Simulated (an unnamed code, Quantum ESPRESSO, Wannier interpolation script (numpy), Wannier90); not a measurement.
# 1T MoClI monolayer: anomalous Hall and Nernst conductivities from Wannier functions, part 3 of 3

Wanted: a Wannier model of 1T MoClI monolayer with spin–orbit coupling, checked against the run, and its Hall response.

Quantum ESPRESSO and Wannier90; PBE with U = 1 eV on Mo, plane waves, spinors with spin–orbit coupling; Wannier interpolation.

So far. Step 4 (The state with spin–orbit coupling): The run ends ferromagnetic, in the typed pattern.

### Step 11. Sums over the zone

Level of this step: Wannier interpolation of PBE+U plane-wave DFT on spinors with spin-orbit coupling, PseudoDojo norm-conserving fully relativistic potentials; rigid bands, intrinsic parts; majority spin along the axis (Wannier interpolation script (numpy)).

Now the model is summed over the zone. Several meshes show the convergence; the finer ones use the symmetry of the state to skip equivalent points.

A script takes Wannier90's subspace and gauge as they are, with no iterations of its own, and reads the exact spin matrices. Pairs of states closer than 0.02 eV are damped in the spin and orbital sums (the key broadening serves the optics alone). Meshes are rounded to multiples of the Wannier mesh, and the results are averaged over the point group, which imposes its zeros and equalities. The cell holds 16.1 Å along the normal, vacuum included. Logs give S/cm of that cell; tables and results give the sheet's conductance, and components with a current or field along the normal have no meaning. The axis is that of the majority spin, which the programs print as a positive magnetization.

The input, berry.in:

```
seed = w
model = wannier90
reduce_mesh = true
fermi_energy = 1.23928
temperature = 300
threads = 4
electrons = 20
moments = 0.000 0.000 1.514  0.000 -0.000 0.023  0.000 -0.000 -0.001
meshes = 48 48 1  104 104 1  160 160 1
outer_window = -16.23 18.09
frozen_window = -16.23 3.42
broadening = 0.1
plane = -0.5 -0.5 -0.0  1 0 0  0 1 0
plane_points = 61
node_window = 0.2
node_mesh = 14
```

On the command line:

```console
> python berry.py berry.in
```

The program printed:

```text
Wannier interpolation of Berry-phase quantities

 bands 94, functions 28, k-points 16 (4 4 1), neighbours 8
 states in the outer window: 80 to 93; frozen: 25 to 27
 subspace: Omega_I = 33.9851 A^2 [...]; least singular value of the projections 2.05e-01; [...]; share on the trial orbitals 0.9353
 total spread 45.0759 A^2
   n      centre (A)                     spread (A^2)
   1    0.0000    0.0000    7.4227     3.3000
   2    0.0000    0.0000    7.1017     2.4373
   3    0.0000    0.0000    8.1513     1.3491
   4    0.0000    0.0000    8.1566     1.6255
   5    0.0000    0.0090    8.1300     1.4717
   6    0.0000    0.0139    8.1130     1.6075
[...]
sums are averaged over 6 operations of the point group (3 with time reversal)
 Fermi level of the model for 20 electrons at 300 K: 1.2528 eV (+14 meV from the typed one)
 model ready after 1 s

 anomalous Hall conductivity at the Fermi level (S/cm)
   mesh            T = 0: yz          zx          xy    |  T: yz          zx          xy       seconds   points summed
   48   48    1          0.0         0.0       -73.4  |         0.0         0.0       -72.7       1.0      2304
  104  104    1          0.0         0.0       -70.4  |         0.0         0.0       -73.3       0.9      2016
  160  160    1          0.0         0.0       -64.7  |         0.0         0.0       -73.0       1.9      4592
 mesh 48 48 1: spin Hall z:xy x:yz y:zx     -36.9      -2.5      -3.3; orbital     -32.1     -57.6      15.2; Nernst   0.000   0.000  -0.205
 mesh 104 104 1: spin Hall z:xy x:yz y:zx     -37.2      -2.5      -3.3; orbital     -31.8     -57.6      15.0; Nernst   0.000   0.000  -0.207
 mesh 160 160 1: spin Hall z:xy x:yz y:zx     -37.1      -2.5      -3.3; orbital     -32.0     -57.6      15.0; Nernst   0.000   0.000  -0.210
 largest part removed by the averaging on the shifted mesh 48 48 1 (noise of model and mesh): ahc 0, shc 0, ohc 1

 at the Fermi level, T = 300 K: states below 20.000, density of states 0.914 /eV a cell
 anomalous Nernst conductivity yz zx xy (A/(m K)):     0.000     0.000    -0.210
 plasma energies xx yy zz (eV):    1.496    1.496    0.000
 spin moment of the model (muB):    0.000    0.000    1.997
 orbital moment about the atoms (muB):   0.0000   0.0000   0.0625
 spin Hall conductivity ((hbar/e) S/cm); rows current, columns field
   x        -0.9        0.0        0.0
             0.0        0.9       -2.5
             0.0        3.3        0.0
   y         0.0        0.9        2.5
             0.9        0.0        0.0
            -3.3        0.0        0.0
   z         0.0      -37.1        0.0
            37.1        0.0        0.0
             0.0        0.0        0.0
 orbital (atom-centred) Hall conductivity ((hbar/e) S/cm); rows current, columns field
   x        62.5        0.0        0.0
             0.0      -62.5      -57.6
             0.0      -15.0        0.0
   y         0.0      -62.5       57.6
           -62.5        0.0        0.0
            15.0        0.0        0.0
   z         0.0      -32.0        0.0
            32.0        0.0        0.0
             0.0        0.0        0.0
[...]
curvature map on 61 x 61 points: largest |Omega| x y z (A^2)        1.4        1.5       48.1

 touching points of neighbouring bands within 0.2 eV: 0 found (0 s; the search isn't exhaustive)
    k (fractional)              lower band  E-EF (eV)  Chern number

 done after 7 s
```

Elapsed: 7.1 s, on 4 threads of Arm Neoverse V1, shared host; peak memory 0.14 GiB.

The model follows the run's bands within 1.5 eV of the Fermi energy to 20 meV r.m.s. and 75 meV at worst, inside the 50 and 400 meV that were set as limits.

On the meshes from coarse to fine the Hall conductance at 300 K reads -0.303, -0.305 and -0.304 e²/h. The last step changes it by under 1 %, so at the Fermi energy the sum has settled for this model.

On the meshes from coarse to fine the spin Hall component z:xy at 300 K reads -0.154, -0.155 and -0.154 (hbar/e) e²/h. The last step changes it by under 1 %, so at the Fermi energy the sum has settled for this model.

T = 300 K, mesh [160, 160, 1]. Anomalous Hall conductivity, xy against shift of the Fermi energy, zero at the neutral filling:

shift of the Fermi energy (eV), anomalous Hall conductivity, xy (e²/h) and a bar from the least value:
```
    -1.50       0.21 ##########################
    -1.40       0.43 #############################
    -1.35       0.49 ##############################
    -1.25       0.20 #########################
    -1.20       0.26 ##########################
    -1.10       0.40 ############################
    -1.00       0.03 #######################
    -0.95       0.01 #######################
    -0.85       0.00 ######################
    -0.75       0.00 ######################
    -0.70      -0.01 ######################
    -0.60      -0.01 ######################
    -0.55      -0.01 ######################
    -0.45      -0.06 ######################
    -0.35      -0.20 ###################
    -0.30      -0.17 ####################
    -0.20      -0.18 ####################
    -0.10      -0.46 ################
    -0.05      -0.39 #################
     0.00      -0.30 ##################
     0.05      -0.27 ###################
     0.10      -0.28 ##################
     0.20      -0.35 #################
     0.30      -0.49 ###############
     0.35      -0.56 ##############
     0.45      -0.61 #############
     0.55      -0.77 ###########
     0.60      -1.02 #######
     0.70      -0.55 ##############
     0.75       0.00 ######################
     0.85      -0.43 ################
     0.95      -1.15 ######
     1.00      -1.54 
     1.10      -1.43 #
     1.20      -0.31 ##################
     1.25      -0.22 ###################
     1.35       0.04 #######################
     1.40       0.29 ###########################
     1.50       0.52 ##############################
```

T = 300 K, mesh [160, 160, 1]. The anomalous Nernst conductivity, xy by shift of the Fermi energy, zero at the neutral filling:

```csv
shift of the Fermi energy (eV),"anomalous Nernst conductivity, xy (nA/K)"
-1.50,-0.303
-1.40,-0.51
-1.30,0.839
-1.20,-1.17
-1.10,1.26
-1.00,0.352
-0.90,0.019
-0.80,0.01
-0.65,0.01
-0.55,0.027
-0.45,0.353
-0.35,0.052
-0.25,0.013
-0.15,0.848
-0.05,-0.461
0.00,-0.339
0.05,-0.076
0.15,0.221
0.25,0.4
0.35,0.273
0.45,0.169
0.55,1.03
0.65,-1.41
0.80,1.37
0.90,1.91
1.00,2.05
1.10,-3.24
1.20,-1.55
1.30,-0.847
1.40,-1.12
1.50,-0.582
```

Bands and moments of 0 K. The anomalous Nernst conductivity, xy by T:

```csv
T (K),"anomalous Nernst conductivity, xy (nA/K)"
50,-0.05
100,-0.11
150,-0.176
200,-0.245
300,-0.339
400,-0.347
500,-0.29
```

T = 300 K, mesh [160, 160, 1]. Spin Hall conductivity, z:xy against shift of the Fermi energy, zero at the neutral filling:

shift of the Fermi energy (eV), spin Hall conductivity, z:xy ((hbar/e) e²/h) and a bar from the least value:
```
    -1.50     -0.108 #############
    -1.40     -0.222 ###########
    -1.35     -0.253 ##########
    -1.25     -0.121 #############
    -1.20     -0.153 ############
    -1.10     -0.209 ###########
    -1.00     -0.017 ###############
    -0.95     -0.005 ################
    -0.85     -0.004 ################
    -0.75     -0.007 ################
    -0.70     -0.010 ################
    -0.60     -0.012 ################
    -0.55     -0.014 ###############
    -0.45     -0.035 ###############
    -0.35     -0.107 #############
    -0.30     -0.091 ##############
    -0.20     -0.097 ##############
    -0.10     -0.228 ##########
    -0.05     -0.196 ###########
     0.00     -0.154 ############
     0.05     -0.139 #############
     0.10     -0.143 ############
     0.20     -0.183 ###########
     0.30     -0.256 ##########
     0.35     -0.289 #########
     0.45     -0.327 ########
     0.55     -0.408 ######
     0.60     -0.531 ###
     0.70     -0.620 #
     0.75     -0.670 
     0.85     -0.398 ######
     0.95      0.012 ################
     1.00      0.281 ######################
     1.10      0.601 ##############################
     1.20      0.108 ##################
     1.25     -0.167 ############
     1.35     -0.125 #############
     1.40     -0.021 ###############
     1.50      0.094 ##################
```

Sign(Ω) log10(1 + |Ω|/Å²), Ω along z of the filled states over k along [1.0, 0.0, 0.0] and k along [0.0, 1.0, 0.0].

Ten even steps from '_' (-1.07) to '@' (1.26), each cell a mean:
```
================================++++++++++++==++++++++++++==
++============++++++==============++++++++++======++++++++++
++++============**%%++============++++++++++==----==++++++++
++++++==========++@@%%++==========++++++++++==------====++++
++++++++==========**##**==========++++++++++====------====++
****++++++++======++##****========++++++****++============++
******++++==========++****++==========++++****++++++++++++++
++++++++++--::..::--==******++--::::..::==++++++++++++++++++
++++++++++==::__::++************++==....--++++++++++++++++++
++++++++++++==--::==****************==..--==++++++++++++++++
==================--++****++==++******----==================
====================++##****++==++******====================
==================++**********************++++==============
================++**##++****##************++****++==========
================**@@%%##**++====++**++--==++##**@@%%**======
================**%%##++========::----::--======++####**====
====++++++++======++==============::__..--============++====
====++++++++++======================--::--==================
======++++++++++==================++++====++++==============
========++++++++==================++++++++++++++++==========
==================================++++++******++++++========
==================================++++++++****++++++++++====
```
Columns: k along [1.0, 0.0, 0.0] from -0.5 to 0.5; rows upwards: k along [0.0, 1.0, 0.0] from -0.5 to 0.5.

### Step 12. Spin Hall conductivity by postw90

postw90 gives one component by its own formula, as a check of size and sign.

The input, w.win:

```
(the same file with)
berry = true
berry_task = shc
shc_method = qiao
berry_kmesh = 48 48 1
shc_alpha = 1
shc_beta = 2
shc_gamma = 3
kubo_adpt_smr = false
kubo_smr_fixed_en_width = 0.02
fermi_energy_min = 0.2393
fermi_energy_max = 2.2393
fermi_energy_step = 0.1
```

On the command line:

```console
> OMP_NUM_THREADS=1 mpirun -n 4 postw90.x w > shc.out
```

The program printed:

```text
[excerpt: banners, tables of k-points and intermediate centres left out]
                                    SYSTEM
                                    ------
                              Lattice Vectors (Ang)
                    a_1     3.816698   0.000000  -0.000000
                    a_2    -1.908349   3.305358  -0.000000
                    a_3    -0.000000  -0.000000  16.130000
                   Unit Cell Volume:     203.48889  (Ang^3)
                        Reciprocal-Space Vectors (Ang^-1)
                    b_1     1.646236   0.950455   0.000000
                    b_2     0.000000   1.900909   0.000000
                    b_3     0.000000   0.000000   0.389534
 *----------------------------------------------------------------------------*
 |   Site       Fractional Coordinate          Cartesian Coordinate (Ang)     |
 +----------------------------------------------------------------------------+
 | mo   1   0.00000   0.00000   0.50690   |    0.00000   0.00000   8.17626    |
 | cl   1   0.33333   0.66667   0.59065   |   -0.00000   2.20357   9.52711    |
 | i    1   0.66667   0.33333   0.40246   |    1.90835   1.10179   6.49163    |
 *----------------------------------------------------------------------------*
 *-------------------------------- POSTW90 -----------------------------------*
 |  Number of Wannier Functions               :                28             |
 |  Number of electrons per state             :                 1             |
 |  Scissor shift applied to conduction bands :             0.000             |
 |  Number of valence bands                   :       not defined             |
 |  Fermi energy     :      21 steps from    0.239 to    2.239 eV             |
 |  Output verbosity (1=low, 5=high)          :                 1             |
[... cut ...]
 | Completeness relation is fully satisfied [Eq. (B1), PRB 56, 12847 (1997)]  |
 +----------------------------------------------------------------------------+
 |                  b_k Vectors (Ang^-1) and Weights (Ang^2)                  |
 |                  ----------------------------------------                  |
 |            No.         b_k(x)      b_k(y)      b_k(z)        w_b           |
 |            ---        --------------------------------     --------        |
 +----------------------------------------------------------------------------+
 |                           b_k Directions (Ang^-1)                          |
 |                           -----------------------                          |
 |            No.           x           y           z                         |
 |            ---        --------------------------------                     |
 +----------------------------------------------------------------------------+
 Reading restart information from file w.chk :
 written on   at 23:25:23 ... done
 Reading overlaps from w.mmn in get_AA_R
 Computed and read Wannier centres different. This can happen for guiding_centres=T
 Reading spin matrices from w.spn in get_SS_R : Created
 Reading spin matrices from w.spn in get_SHC_R : Created
 Reading overlaps from w.mmn in get_SHC_R
 Properties calculated in module  b e r r y
   * Spin Hall Conductivity
     Qiao's SHC (Phys.Rev.B 98.214402)
     Fermi energy scan
 Calculation started
   k-points       wall      diff
 Interpolation grid: 48 48 1
 Using fixed smearing
       fixed smearing width    0.020 eV
 Output data files related to Spin Hall conductivity:
   * w-shc-fermiscan.dat
 All done: postw90 exiting
```

T = 0 K, mesh [48, 48, 1]. The spin Hall conductivity, z:xy by shift of the Fermi energy, zero at the Fermi energy typed for the model:

```csv
shift of the Fermi energy (eV),"spin Hall conductivity, z:xy ((hbar/e) e²/h)"
-1.000,0.003
-0.900,0.003
-0.800,0.002
-0.700,-0.002
-0.600,-0.006
-0.500,-0.008
-0.400,-0.056
-0.300,-0.094
-0.200,0.007
-0.100,-0.258
0.000,-0.101
0.100,-0.125
0.200,-0.172
0.300,-0.236
0.400,-0.319
0.500,-0.31
0.600,-0.462
0.700,-0.638
0.800,-0.667
0.900,-0.098
1.000,0.266
```

The scan is centred on the Fermi energy typed for the model. At zero temperature and on this coarse mesh it is a rough check: at zero shift it gives -0.101 against -0.154 from the script's dense sum.

### Step 13. A check by hand

The log gives -73.0 S/cm for a cell 16.13 Å high. A sheet's conductance is that value times the height: -73.0 S/cm × 16.13×10⁻⁸ cm = -1.178×10⁻⁵ S. One quantum is e²/h = 3.874×10⁻⁵ S, so the sheet carries -0.304 e²/h, whatever the vacuum.

### Step 14. Results

| Item | Value |
| --- | --- |
| state | ferromagnetic |
| anomalous Hall conductivity at 300 K, σ_xy | -0.304 e²/h |
| anomalous Nernst conductivity at 300 K, α_xy | -0.339 nA/K |
| spin Hall conductivity z:xy (spin:current,field) at 300 K | -0.154 (hbar/e) e²/h |
| Wannier functions | 28, miss along the path 20 meV r.m.s. near the Fermi energy |

**Reading.** At 300 K the intrinsic Hall conductivity of the sheet is -0.304 e²/h. The spin Hall conductivity z:xy is -0.154 (hbar/e) e²/h. Within ±1.0 eV this spin Hall component is largest in size, about -0.67, with the Fermi energy shifted by 0.75 eV, and it changes sign in that range; away from zero shift the mesh wasn't checked. A shift of the Fermi energy by ±0.1 eV moves the largest component between -0.457 and -0.269 e²/h, so doping, disorder or another functional can change it much. The curvature on the map reaches about 48 Å². In the results only the spin Hall component with the spin along the moments is given; where spin–orbit splittings are small, it also hangs on the damping of close pairs (0.02 eV here). Only the intrinsic part is computed; wherever there are carriers, scattering adds side-jump and skew parts of either sign. The typed magnetic state was kept; it was not shown to be the lowest, and a real sample may order otherwise.

[Logs and program files are shortened in this print: banners, set-up blocks, solver, clock and traceback lines can be left out without a mark of their own.]

[Logs are printed without paths, hosts, clocks, repeated set-up lines and the standing remarks that a program may print on its own settings, such as how far it seeks lower states.]

[Hosts, paths, dates, database ids (printed as entryN), source tags and the programs' standing remarks are cut or masked in the printed files.]

[Where a cell is said to come from a database of computed structures, the database is the Materials Project.]

[Lattice constants of own cells that a recipe calls measured were typed without a cited source.]

[This study's Quantum ESPRESSO runs used version 7.5.]
